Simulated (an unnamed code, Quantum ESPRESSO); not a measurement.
# Hf2NS2 MXene, 1 layer: capacitance across a vacuum gap, part 2 of 5

How does the Fermi level of Hf2NS2 MXene, 1 layer move as charge is added against a counter-electrode?

Quantum ESPRESSO 7.5; plane-wave DFT, LDA, GBRV ultrasoft pseudopotentials; geometry by the unnamed code with PAW datasets.

So far: The starting structure; Geometry from the unnamed code.

## Step 3: Ground state: charge -0.0269 e

ESM with bc3 puts vacuum below and a metal electrode at the cell's upper end, z = c/2, which holds the counter charge and sets the zero of potential. tot_charge counts missing electrons, so a negative value adds electrons. The energies and forces that the log prints for charged cells are not used here.

Level of this step: plane-wave DFT, LDA, GBRV ultrasoft pseudopotentials (Quantum ESPRESSO 7.5).

File q0.in:

```
&control
  prefix = 'q0'
  outdir = './out'
  pseudo_dir = './pseudo'
  calculation = 'scf'
  tprnfor = .true.
/
&system
  ibrav = 0
  nat = 5
  ntyp = 3
  ecutwfc = 40
  ecutrho = 200
  occupations = 'smearing'
  smearing = 'fd'
  degauss = 0.004
  assume_isolated = 'esm'
  esm_bc = 'bc3'
  tot_charge = -0.0269
/
&electrons
  conv_thr = 1e-08
  mixing_beta = 0.4
  electron_maxstep = 120
  mixing_mode = 'local-TF'
/
ATOMIC_SPECIES
  S   32.0600  s_lda_v1.4.uspp.F.UPF
  Hf  178.4900  hf_lda_v1.uspp.F.UPF
  N   14.0070  n_lda_v1.2.uspp.F.UPF
CELL_PARAMETERS angstrom
  3.41123591154135 0.00000000000000 0.00000000000000
  -1.70561795577067 2.95421695769657 -0.00000000000000
  0.00000000000000 -0.00000000000000 22.24844945020000
ATOMIC_POSITIONS crystal
  S   0.333333333333 0.666666666667 0.007414703576
  Hf  0.666666666667 0.333333333333 0.077306723476
  N   0.000000000000 -0.000000000000 0.134840855313
  Hf  0.333333333333 0.666666666667 0.192374995051
  S   0.666666666667 0.333333333333 0.262267011252
K_POINTS automatic
  24 24 1 0 0 0
```

Command:

```console
$ OMP_NUM_THREADS=1 mpirun -n 4 pw.x -nk 4 -in q0.in > q0.out
```

What it wrote:

```text
Program PWSCF v.7.5 starts
[citation notice left out]

     Parallel version (MPI & OpenMP), running on       4 processor cores
     Number of MPI processes:                 4
     Threads/MPI process:                     1

     MPI processes distributed on     1 nodes
[...]
Current dimensions of program PWSCF are:
     Max number of different atomic species (ntypx) = 10
     Max number of k-points (npk) =  40000
     Max angular momentum in pseudopotentials (lmaxx) =  4
     Message from routine setup:
     using ibrav=0 with symmetry is DISCOURAGED, use correct ibrav instead

     K-points division:     npool     =       4
     Subspace diagonalization in iterative solution of the eigenvalue problem:
     a serial algorithm will be used

     G-vector sticks info
     --------------------
     sticks:   dense  smooth     PW     G-vecs:    dense   smooth      PW
     Sum         583     451    139                72363    51523    8631

     Using Slab Decomposition

     bravais-lattice index     =            0
     lattice parameter (alat)  =       6.4463  a.u.
     unit-cell volume          =    1513.0403 (a.u.)^3
     number of atoms/cell      =            5
     number of atomic types    =            3
     number of electrons       =        41.03
     number of Kohn-Sham states=           25
     kinetic-energy cutoff     =      40.0000  Ry
     charge density cutoff     =     200.0000  Ry
     scf convergence threshold =      1.0E-08
     mixing beta               =       0.4000
     number of iterations used =            8  local-TF  mixing
     Exchange-correlation= SLA  PZ   NOGX NOGC
                           (   1   1   0   0   0   0   0)

     Effective Screening Medium Method
     =================================
     Boundary Conditions: Vacuum-Slab-Metal
     total charge in unit cell        =  -0.0269
     grid points for fit at edges     =        4

     celldm(1)=   6.446302  celldm(2)=   0.000000  celldm(3)=   0.000000
     celldm(4)=   0.000000  celldm(5)=   0.000000  celldm(6)=   0.000000

     crystal axes: (cart. coord. in units of alat)
               a(1) = (   1.000000   0.000000   0.000000 )
               a(2) = (  -0.500000   0.866025  -0.000000 )
               a(3) = (   0.000000  -0.000000   6.522108 )

     reciprocal axes: (cart. coord. in units 2 pi/alat)
               b(1) = (  1.000000  0.577350  0.000000 )
               b(2) = ( -0.000000  1.154701  0.000000 )
               b(3) = ( -0.000000  0.000000  0.153325 )

     PseudoPot. # 1 for S  read from file:
     ./pseudo/s_lda_v1.4.uspp.F.UPF
     Pseudo is Ultrasoft + core correction, Zval =  6.0
     Generated by new atomic code, or converted to UPF format
     Using radial grid of  907 points,  6 beta functions with:
                l(1) =   0
                l(2) =   0
                l(3) =   1
                l(4) =   1
                l(5) =   2
                l(6) =   2
     Q(r) pseudized with  8 coefficients,  rinner =    1.300   1.300   1.300
                                                       1.300   1.300

     PseudoPot. # 2 for Hf read from file:
     ./pseudo/hf_lda_v1.uspp.F.UPF
     Pseudo is Ultrasoft + core correction, Zval = 12.0
     Generated by new atomic code, or converted to UPF format
     Using radial grid of  921 points,  8 beta functions with:
                l(1) =   0
                l(2) =   0
                l(3) =   0
                l(4) =   1
                l(5) =   1
                l(6) =   2
                l(7) =   2
                l(8) =   3
     Q(r) pseudized with  6 coefficients,  rinner =    1.200   1.200   1.200
                                                       1.200   1.200   1.200
                                                       1.200

     PseudoPot. # 3 for N  read from file:
     ./pseudo/n_lda_v1.2.uspp.F.UPF
     Pseudo is Ultrasoft + core correction, Zval =  5.0
     Generated by new atomic code, or converted to UPF format
     Using radial grid of  729 points,  4 beta functions with:
                l(1) =   0
                l(2) =   0
                l(3) =   1
                l(4) =   1
     Q(r) pseudized with  8 coefficients,  rinner =    0.900   0.900   0.900

     atomic species   valence    mass     pseudopotential
     S                 6.00    32.06000     S ( 1.00)
     Hf               12.00   178.49000     Hf( 1.00)
     N                 5.00    14.00700     N ( 1.00)

      6 Sym. Ops. (no inversion) found

   Cartesian axes

     site n.     atom                  positions (alat units)
         1        S      tau(   1) = (  -0.0000000   0.5773503   0.0483595  )
         2        Hf     tau(   2) = (   0.5000000   0.2886751   0.5042028  )
         3        N      tau(   3) = (   0.0000000   0.0000000   0.8794466  )
         4        Hf     tau(   4) = (  -0.0000000   0.5773503   1.2546905  )
         5        S      tau(   5) = (   0.5000000   0.2886751   1.7105338  )

     number of k points=    61  Fermi-Dirac smearing, width (Ry)=  0.0040
                       cart. coord. in units 2pi/alat
        k(    1) = (   0.0000000   0.0000000   0.0000000), wk =   0.0034722
        k(    2) = (   0.0000000   0.0481125   0.0000000), wk =   0.0208333
        k(    3) = (   0.0000000   0.0962250   0.0000000), wk =   0.0208333
        k(    4) = (   0.0000000   0.1443376   0.0000000), wk =   0.0208333
        k(    5) = (   0.0000000   0.1924501   0.0000000), wk =   0.0208333
        k(    6) = (   0.0000000   0.2405626   0.0000000), wk =   0.0208333
        k(    7) = (   0.0000000   0.2886751   0.0000000), wk =   0.0208333
        k(    8) = (   0.0000000   0.3367877   0.0000000), wk =   0.0208333
        k(    9) = (   0.0000000   0.3849002   0.0000000), wk =   0.0208333
        k(   10) = (   0.0000000   0.4330127   0.0000000), wk =   0.0208333
[...]
k(   61) = (   0.3333333   0.5773503   0.0000000), wk =   0.0069444

     Dense  grid:    72363 G-vectors     FFT dimensions: (  30,  30, 192)

     Smooth grid:    51523 G-vectors     FFT dimensions: (  25,  25, 180)

     Check: negative core charge=   -0.000015

     Initial potential from superposition of free atoms

     starting charge      36.9999, renormalised to      41.0269

     negative rho (up, down):  2.321E-01 0.000E+00
     Starting wfcs are   38 randomized atomic wfcs

[...]
c_bands:  2 eigenvalues not converged
     c_bands:  1 eigenvalues not converged
     c_bands:  1 eigenvalues not converged
[...]
negative rho (up, down):  2.129E-01 0.000E+00

[...]
total energy              =    -386.10247027 Ry
     estimated scf accuracy    <       0.03957314 Ry

     iteration # 10     ecut=    40.00 Ry     beta= 0.40
[...]
c_bands:  1 eigenvalues not converged
[...]
negative rho (up, down):  2.135E-01 0.000E+00

[...]
total energy              =    -386.10130932 Ry
     estimated scf accuracy    <       0.00654888 Ry

     iteration # 11     ecut=    40.00 Ry     beta= 0.40
[...]
c_bands:  1 eigenvalues not converged
     c_bands:  1 eigenvalues not converged
     c_bands:  2 eigenvalues not converged
     c_bands:  2 eigenvalues not converged
     c_bands:  3 eigenvalues not converged
     c_bands:  1 eigenvalues not converged
     c_bands:  3 eigenvalues not converged
     c_bands:  1 eigenvalues not converged
     c_bands:  2 eigenvalues not converged
[...]
negative rho (up, down):  2.116E-01 0.000E+00

[...]
total energy              =    -386.10746161 Ry
     estimated scf accuracy    <       0.01208238 Ry

     iteration # 12     ecut=    40.00 Ry     beta= 0.40
[...]
c_bands:  1 eigenvalues not converged
     c_bands:  1 eigenvalues not converged
     c_bands:  1 eigenvalues not converged
[...]
negative rho (up, down):  2.129E-01 0.000E+00

[...]
total energy              =    -386.10705602 Ry
     estimated scf accuracy    <       0.01522912 Ry

     iteration # 13     ecut=    40.00 Ry     beta= 0.40
[...]
c_bands:  1 eigenvalues not converged
[...]
negative rho (up, down):  2.183E-01 0.000E+00

[...]
total energy              =    -386.10593008 Ry
     estimated scf accuracy    <       0.00968958 Ry

     iteration # 14     ecut=    40.00 Ry     beta= 0.40
[...]
c_bands:  1 eigenvalues not converged
[...]
negative rho (up, down):  2.120E-01 0.000E+00

[...]
total energy              =    -386.10591695 Ry
     estimated scf accuracy    <       0.00585723 Ry

[...]
iteration # 30     ecut=    40.00 Ry     beta= 0.40
[...]
c_bands:  1 eigenvalues not converged
[...]
negative rho (up, down):  2.199E-01 0.000E+00

[...]
total energy              =    -386.10456978 Ry
     estimated scf accuracy    <       0.00000054 Ry

     iteration # 31     ecut=    40.00 Ry     beta= 0.40
[...]
negative rho (up, down):  2.199E-01 0.000E+00

[...]
total energy              =    -386.10458438 Ry
     estimated scf accuracy    <       0.00000023 Ry

     iteration # 32     ecut=    40.00 Ry     beta= 0.40
[...]
negative rho (up, down):  2.199E-01 0.000E+00

[...]
total energy              =    -386.10456993 Ry
     estimated scf accuracy    <       0.00000382 Ry

     iteration # 33     ecut=    40.00 Ry     beta= 0.40
[...]
negative rho (up, down):  2.200E-01 0.000E+00

[...]
total energy              =    -386.10456818 Ry
     estimated scf accuracy    <       0.00000028 Ry

     iteration # 34     ecut=    40.00 Ry     beta= 0.40
[...]
negative rho (up, down):  2.199E-01 0.000E+00

[...]
total energy              =    -386.10457474 Ry
     estimated scf accuracy    <       0.00000030 Ry

     iteration # 35     ecut=    40.00 Ry     beta= 0.40
[...]
negative rho (up, down):  2.199E-01 0.000E+00

[...]
total energy              =    -386.10457377 Ry
     estimated scf accuracy    <       0.00000012 Ry

     iteration # 36     ecut=    40.00 Ry     beta= 0.40
[...]
negative rho (up, down):  2.199E-01 0.000E+00

[...]
total energy              =    -386.10457431 Ry
     estimated scf accuracy    <       0.00000001 Ry

     iteration # 37     ecut=    40.00 Ry     beta= 0.40
[...]
negative rho (up, down):  2.199E-01 0.000E+00

[...]
End of self-consistent calculation

          k = 0.0000 0.0000 0.0000 (  6541 PWs)   bands (ev):

   -66.0449 -66.0078 -34.9699 -34.6184 -34.6184 -34.5935 -34.5598 -34.5598
   -19.0917 -16.8720 -16.4293 -10.2116  -8.4685  -8.4685  -7.6989  -5.7811
    -5.5931  -5.5931  -4.4953  -4.4953  -3.1171  -3.1171  -2.8034  -1.7405
    -0.7669

          k = 0.0000 0.0481 0.0000 (  6541 PWs)   bands (ev):

   -66.0446 -66.0076 -34.9679 -34.6310 -34.6205 -34.5881 -34.5652 -34.5606
   -19.0725 -16.8559 -16.4294 -10.1815  -8.5479  -8.4600  -7.6012  -6.0440
    -5.5926  -5.4002  -4.6876  -4.5755  -3.1209  -3.0266  -2.7584  -1.6711
    -1.1661

          k = 0.0000 0.0962 0.0000 (  6509 PWs)   bands (ev):

   -66.0435 -66.0070 -34.9618 -34.6577 -34.6265 -34.5881 -34.5749 -34.5629
   -19.0170 -16.8088 -16.4285 -10.0931  -8.7118  -8.4361  -7.3878  -6.4099
    -5.5945  -5.2454  -5.1314  -4.7589  -3.2509  -2.8136  -2.5919  -1.5108
    -1.2051

          k = 0.0000 0.1443 0.0000 (  6499 PWs)   bands (ev):

   -66.0419 -66.0060 -34.9526 -34.6933 -34.6358 -34.6119 -34.5730 -34.5668
   -18.9309 -16.7339 -16.4222  -9.9528  -8.8832  -8.4019  -7.1604  -6.7662
    -5.6770  -5.6088  -5.2094  -4.9603  -3.4889  -2.5608  -2.3819  -1.4135
    -1.0892

          k = 0.0000 0.1925 0.0000 (  6511 PWs)   bands (ev):

   -66.0398 -66.0048 -34.9417 -34.7357 -34.6477 -34.6446 -34.5722 -34.5714
   -18.8235 -16.6365 -16.4034  -9.7747  -9.0356  -8.3651  -7.1814  -6.8828
    -6.2101  -5.6468  -5.3086  -5.1294  -3.7604  -2.3011  -2.1777  -1.4144
    -0.8633

          k = 0.0000 0.2406 0.0000 (  6507 PWs)   bands (ev):

   -66.0374 -66.0033 -34.9316 -34.7823 -34.6795 -34.6611 -34.5789 -34.5718
   -18.7070 -16.5252 -16.3618  -9.5946  -9.1533  -8.3341  -7.4569  -6.9223
    -6.5287  -5.7090  -5.5050  -5.2490  -4.0188  -2.0353  -1.9938  -1.4505
    -0.6272

[...]
the Fermi energy is    -3.7247 ev

!    total energy              =    -386.10457112 Ry
     estimated scf accuracy    <          6.4E-09 Ry
     smearing contrib. (-TS)   =      -0.00086276 Ry
     internal energy E=F+TS    =    -386.10370836 Ry

     The total energy is F=E-TS. E is the sum of the following terms:
     one-electron contribution =  -15652.25215367 Ry
     hartree contribution      =    7820.91670248 Ry
     xc contribution           =    -172.85497239 Ry
     ewald contribution        =    7618.08671523 Ry

     convergence has been achieved in  37 iterations

     negative rho (up, down):  2.199E-01 0.000E+00

     Forces acting on atoms (cartesian axes, Ry/au):

     atom    1 type  1   force =     0.00000000   -0.00000000    0.02337085
     atom    2 type  2   force =     0.00000000    0.00000000    0.00708026
     atom    3 type  3   force =     0.00000000    0.00000000    0.00113114
     atom    4 type  2   force =     0.00000000    0.00000000   -0.01025230
     atom    5 type  1   force =     0.00000000    0.00000000   -0.02114038

     Total force =     0.033906     Total SCF correction =     0.000146

[...]
=------------------------------------------------------------------------------=
   JOB DONE.
=------------------------------------------------------------------------------=
[...]
```

This step gave:

| Quantity | Value |
| --- | --- |
| Fermi energy | -3.725 eV |
| vacuum line at the lower end of the cell, over the Fermi level | 5.847 eV |
| slope of the potential above | -0.4835 eV/Å |
| vacuum line at the upper end of the cell, over the Fermi level | 3.724 eV |

Electrostatic potential energy of an electron; zero at the Fermi level. The potential energy, planar mean by z:

z (Å), potential energy, planar mean (eV) and a bar from the least value:
```
    -11.0        5.8 ##############################
    -10.5        5.8 ##############################
    -10.0        5.8 ##############################
     -9.5        5.8 ##############################
     -9.0        5.8 ##############################
     -8.5        5.8 ##############################
     -8.0        5.8 ##############################
     -7.5        5.8 ##############################
     -7.0        5.8 ##############################
     -6.5        5.8 ##############################
     -6.0        5.8 ##############################
     -5.5        5.8 ##############################
     -5.0        5.8 ##############################
     -4.5        5.8 ##############################
     -4.0        5.8 ##############################
     -3.5        5.8 ##############################
     -3.0        5.8 ##############################
     -2.5        5.8 ##############################
     -2.0        5.8 ##############################
     -1.5        5.6 ##############################
     -1.0        4.7 ############################
     -0.5        0.5 ####################
      0.0       -9.8 
      0.5       -8.8 ##
      1.0       -5.6 ########
      1.5       -6.5 ######
      2.0       -6.6 ######
      2.5       -6.2 #######
      3.0       -9.4 #
      3.5       -6.1 #######
      4.0       -6.7 ######
      4.5       -6.5 ######
      5.0       -5.6 ########
      5.5       -8.9 ##
      6.0       -9.9 
      6.5        0.4 ####################
      7.0        4.5 ###########################
      7.5        5.2 #############################
      8.0        5.2 #############################
      8.5        5.0 ############################
      9.0        4.7 ############################
      9.5        4.5 ###########################
     10.0        4.3 ###########################
     10.5        4.0 ###########################
     11.0        3.8 ##########################
```

The run needed 37 iterations to bring the estimated error under 1e-08 Ry.

Inside the slab this potential holds the local part of the pseudopotentials, which can be repulsive at the nuclei; only its value in the vacuum has a meaning of its own.

Gauss's law asks for a slope of 180.95 q/A = -0.483 eV/Å in the gap; the run gives -0.484.

(Continued in part 3 of 5.)

[Logs are printed without paths, hosts, clocks, repeated set-up lines and the standing remarks that a program may print on its own settings, such as how far it seeks lower states.]

[Hosts, paths, dates, database ids (printed as entryN), source tags and the programs' standing remarks are cut or masked in the printed files.]

[Maps of the electrostatic potential energy from the unnamed code leave out the sawtooth potential of an applied field or a dipole correction, so their vacuum need not be flat; planar profiles and work functions include it.]
